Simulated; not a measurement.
# (KCl)1(PbSe)3 [001] superlattice, started as rocksalt type: phonons and vibrational spectra

Aim: the vibrations of (KCl)1(PbSe)3 [001] superlattice, started as rocksalt type, their spectra, and whether the structure is stable.

Method: DFT PBEsol, scalar-relativistic, plane waves, PAW.

This is a report of a sequence of runs, with most program output left out.

The structure was built from a prototype and need not be the compound's stable phase.

**1. Set-up**

The structure is tetragonal, space group P4/mmm (No. 123). The conventional cell has a = 4.358 Å, b = 4.358 Å, c = 12.325 Å, α = 90.00°, β = 90.00°, γ = 90.00°. Nearest to Cl lie 4 K at 3.08 Å and 2 Pb at 3.08 Å. K has 4 Cl at 3.08 Å and 2 Se at 3.08 Å nearest. Nearest to Pb lie 5 Se at 3.08 Å and 1 Cl at 3.08 Å. Pb has 6 Se at 3.08 Å nearest. Nearest to Se lie 5 Pb at 3.08 Å and 1 K at 3.08 Å. Nearest to Se lie 6 Pb at 3.08 Å. Farther neighbours and most contacts between anions are not listed.

Structure file:

```cif
data_structure
_symmetry_space_group_name_H-M 'P 1'
_symmetry_Int_Tables_number 1
_cell_length_a 4.3575
_cell_length_b 4.3575
_cell_length_c 12.3250
_cell_angle_alpha 90.000
_cell_angle_beta 90.000
_cell_angle_gamma 90.000
_cell_volume 234.03
loop_
_atom_site_label
_atom_site_type_symbol
_atom_site_fract_x
_atom_site_fract_y
_atom_site_fract_z
_atom_site_occupancy
Cl1 Cl 0.50000 0.50000 0.00000 1
K2 K 0.00000 0.00000 0.00000 1
Pb3 Pb 0.50000 0.50000 0.25000 1
Pb4 Pb 0.00000 0.00000 0.50000 1
Pb5 Pb 0.50000 0.50000 0.75000 1
Se6 Se 0.00000 0.00000 0.25000 1
Se7 Se 0.50000 0.50000 0.50000 1
Se8 Se 0.00000 0.00000 0.75000 1
```

**2. Relaxation**

Harmonic phonons are second derivatives at a point where the forces vanish, and they are wanted at zero stress, so atoms and cell are relaxed first.

input.yaml

```yaml
crystal:
  lattice:
    - [3.08125, 3.08125, 0.0]
    - [-3.08125, 3.08125, 0.0]
    - [0.0, 0.0, 12.325]
  atoms:
    - { symbol: Cl, position: [0.5, 0.5, 0.0] }
    - { symbol: K, position: [0.0, 0.0, 0.0] }
    - { symbol: Pb, position: [0.5, 0.5, 0.25] }
    - { symbol: Pb, position: [0.0, 0.0, 0.5] }
    - { symbol: Pb, position: [0.5, 0.5, 0.75] }
    - { symbol: Se, position: [0.0, 0.0, 0.25] }
    - { symbol: Se, position: [0.5, 0.5, 0.5] }
    - { symbol: Se, position: [0.0, 0.0, 0.75] }
kpoints:
  mp_grid: { grid: [6, 6, 2] }
hamiltonian:
  xc: pbesol
scf:
  occupations: { method: gaussian, width: 0.02 }
output:
  forces: true
  stress: true
  eigenvalues: true
  write_density: true
  write_potential: true
  elf: true
  volumetric_format: npy
relax:
  adjacent_minimum: "off"
  f_tol: 0.005
  max_steps: 80
  cell: { stress_tol: 0.05 }
```

Run with:

```sh
> dft run input.yaml --threads 4 --pin off --max-ram 14336MiB --backend cpu --events-out ev --progress --plain --runs-dir out
```

It took 29 s on 4 threads of Arm Neoverse V1, shared host; peak memory 0.82 GiB; 1.8 min of CPU time.

The steps of the relaxation:

| step | energy less that of the first step (eV) | largest force component (eV/Å) | pressure (GPa) | volume (Å³) |
| --- | --- | --- | --- | --- |
| 1 | 0.0000 | 0.3498 | -0.81 | 234.03 |
| 2 | -0.0669 | 0.1873 | 0.98 | 227.74 |
| 3 | -0.0897 | 0.0360 | -0.09 | 232.72 |
| 4 | -0.0902 | 0.0042 | -0.01 | 232.45 |
| 5* | -0.0901 | 0.0042 | -0.01 | 232.45 |

Relaxation steps marked * repeat the geometry before them on a plane-wave basis chosen anew for their cell, so energy and pressure can jump there.

The run keeps the 16 symmetry operations that it works with, so distortions that break them were not tested.

| conventional cell, symmetrised | before | after | change |
| --- | --- | --- | --- |
| a (Å) | 4.358 | 4.317 | -0.9 % |
| b (Å) | 4.358 | 4.317 | -0.9 % |
| c (Å) | 12.325 | 12.475 | +1.2 % |
| volume (Å³/atom) | 29.25 | 29.06 | -0.7 % |

The atoms that moved most (Å, as changes of fractional coordinates times the final cell):

| atom | dx | dy | dz | length |
| --- | --- | --- | --- | --- |
| Pb5 | 0.000 | 0.000 | -0.123 | 0.123 |
| Pb3 | 0.000 | 0.000 | 0.123 | 0.123 |
| Se8 | 0.000 | 0.000 | -0.116 | 0.116 |
| Se6 | 0.000 | 0.000 | 0.116 | 0.116 |

Numbers from this step:

* pressure: -0.009770 GPa
* gap on the k-mesh: 0.6935 eV
* volume per atom: 29.06 Å³
* direct gap on mesh: 0.6935 eV

Valence density in the ac plane at fractional y = 0.000, with atoms of K and Pb and Se within 0.2 Å of it. It is the smooth field of the valence electrons, not physical close to the nuclei.

Values in e/Å³, 24 rows by 14 columns, each cell a mean:
```
 4  3  1  0  0  0  0  0  0  0  0  1  2  3
 1  1  0  0  0  0  0  0  0  0  0  0  0  1
 0  0  0  0  0  0  0  0  0  0  0  0  0  0
 0  0  0  0  0  0  0  0  0  0  0  0  0  0
 1  1  0  0  0  0  0  0  0  0  0  0  1  1
22  9  2  1  0  0  0  0  0  0  0  1  3 14
23 10  2  1  0  0  0  0  0  0  0  1  4 15
 2  1  1  0  0  0  0  0  0  0  0  0  1  1
 0  0  0  0  0  0  0  0  0  0  0  0  0  0
 0  0  0  0  0  0  0  0  0  0  0  0  0  0
 3  2  1  0  0  0  0  0  0  0  0  0  1  2
 8  6  2  1  0  0  0  0  0  0  0  1  3  7
 6  4  2  1  0  0  0  0  0  0  0  1  3  5
 1  1  0  0  0  0  0  0  0  0  0  0  1  1
 0  0  0  0  0  0  0  0  0  0  0  0  0  0
 0  0  0  0  0  0  0  0  0  0  0  0  0  0
 6  3  1  0  0  0  0  0  0  0  0  0  1  4
32 13  2  1  0  0  0  0  0  0  0  1  5 20
 9  5  1  0  0  0  0  0  0  0  0  1  2  6
 1  1  0  0  0  0  0  0  0  0  0  0  0  1
 0  0  0  0  0  0  0  0  0  0  0  0  0  0
 0  0  0  0  0  0  0  0  0  0  0  0  0  0
 2  1  1  0  0  0  0  0  0  0  0  0  1  2
 4  4  2  0  0  0  0  0  0  0  0  1  2  4
```
Columns run along a (4.3 Å), rows up along c (12.5 Å). Atoms in or near the plane, at fractional coordinates: K at (0.00, 0.00), Pb at (0.00, 0.50), Se at (0.00, 0.26), Se at (0.00, 0.74).

Electrostatic potential energy in the ac plane at fractional y = 0.000, with atoms of K and Pb and Se within 0.2 Å of it. With pseudopotentials it is smooth inside the atoms' cores, unlike the true potential.

Ten even steps from '_' (-33 eV) to '@' (11 eV), each cell a mean:
```
____==##@@@@@@@@@@@@%%**::__
++**%%@@@@@@@@@@@@@@@@%%##**
@@@@@@@@@@@@@@@@@@@@@@@@@@@@
@@@@@@@@@@@@@@@@@@@@@@@@@@@@
++++##@@@@@@@@@@@@@@@@%%**++
##**==##@@@@@@@@@@@@%%**++**
##**==##@@@@@@@@@@@@%%**++**
++++##@@@@@@@@@@@@@@@@%%**++
%%@@@@@@@@@@@@@@@@@@@@@@@@@@
####%%@@@@@@@@@@@@@@@@@@%%##
__..==##@@@@@@@@@@@@%%**::..
--..__==%%@@@@@@@@@@##::__::
..____++%%@@@@@@@@@@##--__..
::--**%%@@@@@@@@@@@@@@##++--
%%%%@@@@@@@@@@@@@@@@@@@@@@%%
##%%@@@@@@@@@@@@@@@@@@@@%%%%
++++++%%@@@@@@@@@@@@@@##++++
##**==**@@@@@@@@@@@@%%++++##
**++++%%@@@@@@@@@@@@@@##++++
####%%@@@@@@@@@@@@@@@@@@%%##
@@@@@@@@@@@@@@@@@@@@@@@@@@@@
%%%%@@@@@@@@@@@@@@@@@@@@@@%%
--==**%%@@@@@@@@@@@@@@%%++--
____--##@@@@@@@@@@@@%%**..__
```
Columns run along a (4.3 Å; values clipped at the 3rd and 97th percentile), rows up along c (12.5 Å). Atoms in or near the plane, at fractional coordinates: K at (0.00, 0.00), Pb at (0.00, 0.50), Se at (0.00, 0.26), Se at (0.00, 0.74).

ELF in the ac plane at fractional y = 0.000, with atoms of K and Pb and Se within 0.2 Å of it. It is the smooth field of the valence electrons, not physical close to the nuclei.

Ten even steps from '_' (0.01) to '@' (0.86), each cell a mean:
```
%%@@@@##..__________--%%@@@@
%%##++::______________--**##
....______________________..
####**++--..______..--++**##
@@@@@@%%**::____..--##%%@@@@
--**%%%%##--..__..++##@@%%++
--++%%%%##--..__..++##%%##==
%%%%%%##++::____..--**%%%%%%
**++++--::________..::==++**
----::....__________..::----
--====--::________..::====--
____--==--..______::--==::__
__..====--..______..--==--..
======--..__________::--====
----::....__________..::----
%%####++--..______::==**##%%
##%%%%%%**::____..==##%%%%##
::==%%%%##--..__..++%%%%##--
**##@@%%**--..__..==##%%%%##
@@@@%%##++..______--**%%@@@@
====--::..__________::--====
--::..__________________..::
@@@@%%==____________..++%%@@
##@@@@##::__________==@@@@%%
```
Columns run along a (4.3 Å), rows up along c (12.5 Å). Atoms in or near the plane, at fractional coordinates: K at (0.00, 0.00), Pb at (0.00, 0.50), Se at (0.00, 0.26), Se at (0.00, 0.74).

In this step the volume went from 29.25 to 29.06 Å³/atom.

**3. Tight relaxation**

Phonons need a cell at rest on their own settings, so the relaxation is repeated with tight tolerances on forces and stress, using the mesh and the filling of the phonon run that follows.

input.yaml

```yaml
crystal:
  lattice:
    - [3.052324368, 3.052324368, 0.0]
    - [-3.052324368, 3.052324368, 0.0]
    - [0.0, 0.0, 12.4748720897]
  atoms:
    - { symbol: Cl, position: [0.5, 0.5, 0.0] }
    - { symbol: K, position: [0.0, 0.0, 0.0] }
    - { symbol: Pb, position: [0.5, 0.5, 0.2598209143] }
    - { symbol: Pb, position: [0.0, 0.0, 0.5] }
    - { symbol: Pb, position: [0.5, 0.5, 0.7401790857] }
    - { symbol: Se, position: [0.0, 0.0, 0.259275782] }
    - { symbol: Se, position: [0.5, 0.5, 0.5] }
    - { symbol: Se, position: [0.0, 0.0, 0.740724218] }
kpoints:
  mp_grid: { grid: [8, 8, 2] }
hamiltonian:
  xc: pbesol
scf:
  occupations: { method: fixed }
output:
  forces: true
  stress: true
  eigenvalues: true
relax:
  adjacent_minimum: "off"
  f_tol: 0.001
  max_steps: 60
  cell: { stress_tol: 0.01 }
```

The job ended after 23 s (4 threads; peak memory 0.87 GiB).

Little changed from the start: no atom moved by 0.005 Å and no cell edge by 0.1 %.

This step gave:

```
pressure           : 2.99e-4 GPa
gap on the k-mesh  : 0.6923 eV
direct gap on mesh : 0.6923 eV
```

The largest force component left is 0.88 meV/Å and the pressure is 0.000 GPa, within the tolerances set. The cell now holds 29.06 Å³/atom.

**4. Zone-centre response**

The zone centre is the only wavevector solved here; it holds the modes that light can see, as far as symmetry allows. The response to a homogeneous field gives the Born charges and the dielectric tensor, and its change with displacement the Raman tensors.

input.yaml

```yaml
crystal:
  lattice:
    - [3.0523190738, 3.0523190738, 0.0]
    - [-3.0523190738, 3.0523190738, 0.0]
    - [0.0, 0.0, 12.4783376722]
  atoms:
    - { symbol: Cl, position: [0.5, 0.5, 0.0] }
    - { symbol: K, position: [0.0, 0.0, 0.0] }
    - { symbol: Pb, position: [0.5, 0.5, 0.2598784932] }
    - { symbol: Pb, position: [0.0, 0.0, 0.5] }
    - { symbol: Pb, position: [0.5, 0.5, 0.7401215068] }
    - { symbol: Se, position: [0.0, 0.0, 0.2593336302] }
    - { symbol: Se, position: [0.5, 0.5, 0.5] }
    - { symbol: Se, position: [0.0, 0.0, 0.7406663698] }
kpoints:
  mp_grid: { grid: [8, 8, 2] }
hamiltonian:
  xc: pbesol
scf:
  occupations: { method: fixed }
output:
  eigenvalues: true
phonons:
  method: dfpt
  dielectric: true
  rigid_motions: translations
  raman: true
```

Wall time 69 min (4 threads); peak memory 5.7 GiB.

Numbers from this step:

- sum-rule residual before enforcement: 1.18e-4 eV/Å²
- miss of the charge sum rule: 0.06266 e
- estimated error of the dielectric tensor: 0.1487
- estimated error of the Born charges: 0.05708 e
- point group: 4/mmm
- highest optical mode at the zone centre (no LO-TO term): 166.8 cm⁻¹
- lowest optical zone-centre mode: 19.14 cm⁻¹
- mean high-frequency dielectric constant: 14.29
- largest Born charge (third of the trace): 4.489 e
- mean static dielectric constant: 376.9
- top of the zone-centre spectrum with the field: 171.7 cm⁻¹

Without the LO-TO term. Patterns of degenerate modes are one choice out of their space. The modes at Γ (shares of kinetic energy by element, %):

| mode | frequency (cm⁻¹) | symmetry | Cl % | K % | Pb % | Se % |
| --- | --- | --- | --- | --- | --- | --- |
| 1 | 0.0 | acoustic | 4 | 4 | 67 | 25 |
| 2 | 0.0 | acoustic | 4 | 4 | 67 | 25 |
| 3 | 0.0 | acoustic | 4 | 4 | 67 | 25 |
| 4 | 19.1 | A2u | 59 | 1 | 32 | 8 |
| 5 | 22.0 | Eu | 3 | 4 | 50 | 43 |
| 6 | 22.0 | Eu | 3 | 4 | 50 | 43 |
| 7 | 27.2 | Eg | 0 | 0 | 91 | 9 |
| 8 | 27.2 | Eg | 0 | 0 | 91 | 9 |
| 9 | 36.7 | Eu | 5 | 6 | 45 | 44 |
| 10 | 36.7 | Eu | 5 | 6 | 45 | 44 |
| 11 | 40.9 | Eu | 33 | 41 | 21 | 5 |
| 12 | 40.9 | Eu | 33 | 41 | 21 | 5 |
| 13 | 51.8 | Eg | 0 | 0 | 9 | 91 |
| 14 | 51.8 | Eg | 0 | 0 | 9 | 91 |
| 15 | 60.2 | A2u | 21 | 1 | 62 | 15 |
| 16 | 68.4 | A1g | 0 | 0 | 96 | 4 |
| 17 | 88.7 | Eu | 0 | 0 | 17 | 83 |
| 18 | 88.7 | Eu | 0 | 0 | 17 | 83 |
| 19 | 99.4 | A2u | 0 | 17 | 23 | 60 |
| 20 | 127.5 | A1g | 0 | 0 | 4 | 96 |
| 21 | 135.2 | A2u | 1 | 59 | 3 | 36 |
| 22 | 148.3 | A2u | 14 | 19 | 12 | 55 |
| 23 | 166.8 | Eu | 55 | 45 | 0 | 0 |
| 24 | 166.8 | Eu | 55 | 45 | 0 | 0 |

Displacements in mode 4 (19.1 cm⁻¹), the largest set to 1:
```
Cl1  0.00  0.00  1.00
K2   0.00  0.00  0.10
Pb3  0.00  0.00 -0.21
Pb4  0.00  0.00  0.07
Pb5  0.00  0.00 -0.21
Se6  0.00  0.00  0.11
Se7  0.00  0.00  0.18
Se8  0.00  0.00  0.11
```

Displacements in mode 12 (40.9 cm⁻¹), the largest set to 1:
```
Cl1  0.94 -0.26  0.00
K2   1.00 -0.28  0.00
Pb3 -0.20  0.05  0.00
Pb4  0.14 -0.04  0.00
Pb5 -0.20  0.05  0.00
Se6 -0.16  0.04  0.00
Se7  0.08 -0.02  0.00
Se8 -0.16  0.04  0.00
```

Optical modes at the zone centre, without and with the macroscopic field of the longitudinal modes; each column is sorted by frequency, so a row need not hold one and the same mode. Modes with and without the field, by row:

| rank among optical modes | no field (cm⁻¹) | q along (1, 0, 0) (cm⁻¹) | q along (0, 0, 1) (cm⁻¹) |
| --- | --- | --- | --- |
| 1 | 19.1 | 19.1 | 22 |
| 2 | 22 | 22 | 22 |
| 3 | 22 | 27.2 | 27.2 |
| 4 | 27.2 | 27.2 | 27.2 |
| 5 | 27.2 | 31.6 | 36.7 |
| 6 | 36.7 | 36.7 | 36.7 |
| 7 | 36.7 | 40.9 | 40.9 |
| 8 | 40.9 | 40.9 | 40.9 |
| 9 | 40.9 | 51.8 | 51.8 |
| 10 | 51.8 | 51.8 | 51.8 |
| 11 | 51.8 | 60.2 | 55.5 |
| 12 | 60.2 | 68.4 | 68.4 |
| 13 | 68.4 | 82 | 88.7 |
| 14 | 88.7 | 88.7 | 88.7 |
| 15 | 88.7 | 99.4 | 99.3 |
| 16 | 99.4 | 127.5 | 102 |
| 17 | 127.5 | 131.7 | 127.5 |
| 18 | 135.2 | 135.2 | 148.1 |
| 19 | 148.3 | 148.3 | 166.8 |
| 20 | 166.8 | 166.8 | 166.8 |
| 21 | 166.8 | 171.7 | 168.4 |

Born charge (rows field, columns displacement) (e), principal values of the symmetric part by kind of site:

| atom | atoms with these values | low | middle | high | mean |
| --- | --- | --- | --- | --- | --- |
| Cl1 | 1 | -3.58 | -1.01 | -1.01 | -1.87 |
| K2 | 1 | 1.04 | 1.04 | 1.81 | 1.30 |
| Pb3 | 2 | 2.69 | 5.39 | 5.39 | 4.49 |
| Pb4 | 1 | 1.95 | 4.50 | 4.50 | 3.65 |
| Se6 | 2 | -5.41 | -5.41 | -1.68 | -4.16 |
| Se7 | 1 | -4.50 | -4.50 | -2.21 | -3.74 |

In full for Pb4:

```
4.50 0.00 0.00
0.00 4.50 0.00
0.00 0.00 1.95
```

High-frequency dielectric tensor:

```
17.81  0.00  0.00
 0.00 17.81  0.00
 0.00  0.00  7.24
```

Static dielectric tensor (ions relaxed, fixed cell):

```
430.4   0.0   0.0
  0.0 430.4   0.0
  0.0   0.0 269.8
```

Transverse modes. Infrared lines, with heights relative to the strongest:

| position (cm⁻¹) | label | relative intensity |
| --- | --- | --- |
| 19 | A2u | 29 |
| 22 | Eu | 100 |
| 27 | Eg | 0.0 |
| 37 | Eu | 62 |
| 41 | Eu | 0.0 |
| 52 | Eg | 0.0 |
| 60 | A2u | 4.2 |
| 68 | A1g | 0.0 |
| 89 | Eu | 18 |
| 99 | A2u | 0.0 |
| 128 | A1g | 0.0 |
| 135 | A2u | 10 |
| 148 | A2u | 0.1 |
| 167 | Eu | 7.4 |

[end of part 1 of 2]

[Logs are printed without paths, hosts, clocks, repeated set-up lines and the standing remarks that a program may print on its own settings, such as how far it seeks lower states.]

[Hosts, paths, dates, database ids (printed as entryN), source tags and the programs' standing remarks are cut or masked in the printed files.]
